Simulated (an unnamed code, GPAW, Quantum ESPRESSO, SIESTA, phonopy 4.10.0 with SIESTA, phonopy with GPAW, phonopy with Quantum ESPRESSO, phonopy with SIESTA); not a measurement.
# BaSi3 (Fm-3m): frozen phonons in the unit cell, part 3 of 3

Is this structure of BaSi3 (Fm-3m) stable at the zone centre, and do the programs agree?

Quantum ESPRESSO 7.5; DFT PBE, plane waves, GBRV ultrasoft pseudopotentials (first level; the others are named where they enter).

So far, highest optical zone-centre mode (no LO-TO term) (cm⁻¹): step 5 (from forces to phonons, Quantum ESPRESSO PBE (own cell)) 200; step 7 (from forces to phonons, GPAW PBE) 202; step 10 (force constants by phonopy, SIESTA PBE TZP) 247.

The structure was built from a prototype and need not be the compound's stable phase.

## Step 13: From forces to phonons, SIESTA PBE SZP

Level of this step: DFT PBE, numerical atomic orbitals (SZP), PseudoDojo norm-conserving pseudopotentials converted to PSML (phonopy 4.10.0 with SIESTA).

File phonons.py:

```python
import numpy as np
import phonopy

ph = phonopy.load('phonopy_disp.yaml', produce_fc=False, is_nac=False)
f = np.load('forces.npy')
ph.forces = f - f.mean(axis=1, keepdims=True)
ph.produce_force_constants()
ph.symmetrize_force_constants()
ph.run_qpoints([[0, 0, 0]])
print('THz', np.round(ph.qpoints.frequencies[0], 3))
ph.set_irreps([0, 0, 0], degeneracy_tolerance=0.05)
ph.show_irreps()
```

Started as:

```bash
python phonons.py
```

Log:

```text
THz [-0.    -0.     0.     3.855  3.855  3.855  5.76   5.76   5.76   7.696
  7.696  7.696]

-------------------------------
  Irreducible representations
-------------------------------
q-point: [0. 0. 0.]
Point group: m-3m
Point group at q-point: m-3m

Original rotation matrices:

     1         2         3         4         5         6
 --------  --------  --------  --------  --------  --------
  1  0  0  -1  0  0   1  1  1  -1 -1 -1   0  1  0   0 -1  0
  0  1  0   0 -1  0   0  0 -1   0  0  1   1  0  0  -1  0  0
  0  0  1   0  0 -1  -1  0  0   1  0  0  -1 -1 -1   1  1  1

     7         8         9        10        11        12
 --------  --------  --------  --------  --------  --------
[...]
13        14        15        16        17        18
 --------  --------  --------  --------  --------  --------
[...]
37        38        39        40        41        42
[...]
43        44        45        46        47        48
[...]
Transformation matrix:

-0.500  0.000 -0.500
 0.000  0.500  0.500
 0.500  0.500  0.000
[...]
C4^2       sgh       C2        sgd       C3        S6
[...]
C2        sgd       C3        S6        C4        S4
[...]
C3        S6        C2        sgd       C3        S6
[...]
C4        S4        C3        S6        C4        S4
[...]
C3        S6        C2        sgd       C3        S6
 --------  --------  --------  --------  --------  --------
[...]
C2        sgd       C3        S6        C4        S4
 --------  --------  --------  --------  --------  --------
[...]
0  0 -1   0  0  1   0  0 -1   0  0  1   0  0 -1   0  0  1
  0 -1  0   0  1  0  -1  0  0   1  0  0   0  1  0   0 -1  0

Character table:

  1 (  -0.000): T1u
    ( 3,   0.0) ( 3, 180.0) ( 1,   0.0) ( 1, 180.0) ( 1, 180.0) ( 1,   0.0)
    ( 1,   0.0) ( 1, 180.0) ( 1, 180.0) ( 1,   0.0) ( 1, 180.0) ( 1,   0.0)
    ( 1, 180.0) ( 1,   0.0) ( 1, 180.0) ( 1,   0.0) ( 0,   0.0) ( 0,   0.0)
[...]
4 (   3.855): T1u
[...]
7 (   5.760): T2g
[...]
10 (   7.696): T1u
[...]
( 0,   0.0) ( 0,   0.0) ( 1, 180.0) ( 1,   0.0) ( 0,   0.0) ( 0,   0.0)
    ( 1, 180.0) ( 1,   0.0) ( 0,   0.0) ( 0,   0.0) ( 1,   0.0) ( 1, 180.0)
```

Worked out from the results:

```
highest optical zone-centre mode (no LO-TO term) : 256.7 cm⁻¹
lowest optical zone-centre mode                  : 128.6 cm⁻¹
```

No LO-TO term; unit eigenvectors of the mass-weighted matrix. Modes at Γ, with each element's share of the kinetic energy:

```tsv
mode	frequency (cm⁻¹)	symmetry	Ba %	Si %
1	0.0	T1u	62	38
2	0.0	T1u	62	38
3	0.0	T1u	62	38
4	128.6	T1u	6	94
5	128.6	T1u	6	94
6	128.6	T1u	6	94
7	192.1	T2g	0	100
8	192.1	T2g	0	100
9	192.1	T2g	0	100
10	256.7	T1u	32	68
11	256.7	T1u	32	68
12	256.7	T1u	32	68
```

Displacements in mode 6 (128.6 cm⁻¹), the largest set to 1:
```
Ba1 -0.12  0.00 -0.01
Si2  1.00  0.01  0.08
Si3 -0.21  0.00 -0.02
Si4 -0.21  0.00 -0.02
```

Displacements in mode 9 (192.1 cm⁻¹), the largest set to 1:
```
Ba1  0.00  0.00  0.00
Si2  0.00  0.00  0.00
Si3  0.87  0.37  1.00
Si4 -0.87 -0.37 -1.00
```

The highest optical mode goes from 200 cm⁻¹ in the first level to 257 cm⁻¹ in the same cell.

## Step 14: Side by side: Quantum ESPRESSO PBE GBRV ultrasoft 40 (own cell) and SIESTA PBE SZP

The SIESTA run has an energy shift of 0.002 Ry.

Worked out from the results:

* root-mean-square difference: 58.11 cm⁻¹
* largest difference: 63.04 cm⁻¹

Optical modes, paired by symmetry label. Frequencies side by side, by row:

```tsv
q (reciprocal lattice)	mode	Quantum ESPRESSO PBE GBRV ultrasoft 40 (own cell) (cm⁻¹)	SIESTA PBE SZP (cm⁻¹)
0 0 0	4	74.22	128.6
0 0 0	5	74.22	128.6
0 0 0	6	74.22	128.6
0 0 0	7	129.1	192.1
0 0 0	8	129.1	192.1
0 0 0	9	129.1	192.1
0 0 0	10	200.1	256.7
0 0 0	11	200.1	256.7
0 0 0	12	200.1	256.7
```

The largest difference on the solved modes is 63.0 cm⁻¹, 31 % of the first level's highest frequency, on a mode that goes from 129 to 192 cm⁻¹. With one functional a miss of this size is no scatter between programs: it points to the atomic-orbital basis or the pseudopotentials of the second run.

## Step 15: The ladder

Results are set side by side.

Optical modes at the zone centre, no LO-TO term. Levels:

```tsv
level	volume (Å³/atom)	highest (cm⁻¹)	median (cm⁻¹)	lowest optical (cm⁻¹)	imaginary modes
Quantum ESPRESSO PBE GBRV ultrasoft 40 (own cell)	22.94	200.1	129.1	74.2	0
GPAW PBE 600	22.94	202.5	129	74.7	0
SIESTA PBE TZP	22.94	247.2	178.5	163.1	0
SIESTA PBE SZP	22.94	256.7	192.1	128.6	0
```

The highest mode spans 200.1 to 256.7 cm⁻¹ over the rows.

## Step 16: Results

* space group after relaxation: Fm-3m
* highest and lowest optical mode, Quantum ESPRESSO PBE GBRV ultrasoft 40 (own cell): 200 and 74 cm⁻¹
* highest and lowest optical mode, GPAW PBE 600: 202 and 75 cm⁻¹
* highest and lowest optical mode, SIESTA PBE TZP: 247 and 163 cm⁻¹
* highest and lowest optical mode, SIESTA PBE SZP: 257 and 129 cm⁻¹
* highest optical zone-centre mode (no LO-TO term) (first level): 200.1 cm⁻¹

In words: With Quantum ESPRESSO PBE the optical modes of BaSi3 at the zone centre run from 74 to 200 cm⁻¹, so it is stable at Γ. In the first level's cell, GPAW PBE 600 misses Quantum ESPRESSO PBE GBRV ultrasoft 40 by 0.68 %, and SIESTA PBE TZP, the farthest, misses it by 32 % of its highest frequency (root mean square). Of the further levels SIESTA PBE TZP and SIESTA PBE SZP stand closest, 11 % apart by the same measure, nearer to each other than either is to the first. Where modes are paired by rank, a crossing of modes can hide larger changes than these shares show. No row of the table has an imaginary mode at the zone centre; other wavevectors were not solved. These are harmonic frequencies at zero temperature: anharmonic shifts and linewidths and thermal expansion are left out. Spin-orbit coupling is left out, which can matter for the heavy elements here. In a metal the frequencies hang on the k mesh and the smearing, most of all near Kohn anomalies. The structure is a hypothetical one, built on a prototype. The electrons are smeared by 0.1 eV in the forces, which acts like an electron temperature; in a metal or semimetal, modes can move by several per cent with it and with the k mesh.

Wall times in the study that this comes from, which may hold more runs than are used here (PBE, BaSi3, 4 atoms), on shared hosts:

| program | run | k-mesh | cutoff | basis | supercell | hardware | wall time |
| --- | --- | --- | --- | --- | --- | --- | --- |
| unnamed code | SCF | 4×4×4 | 420 eV | – | – | 4 threads of Arm Neoverse V2 | 0.36 s |

[Host names and launcher messages were left out of these logs when they were recorded.]

[Logs are printed without paths, hosts, clocks, repeated set-up lines and the standing remarks that a program may print on its own settings, such as how far it seeks lower states.]

[Hosts, paths, dates, database ids (printed as entryN), source tags and the programs' standing remarks are cut or masked in the printed files.]
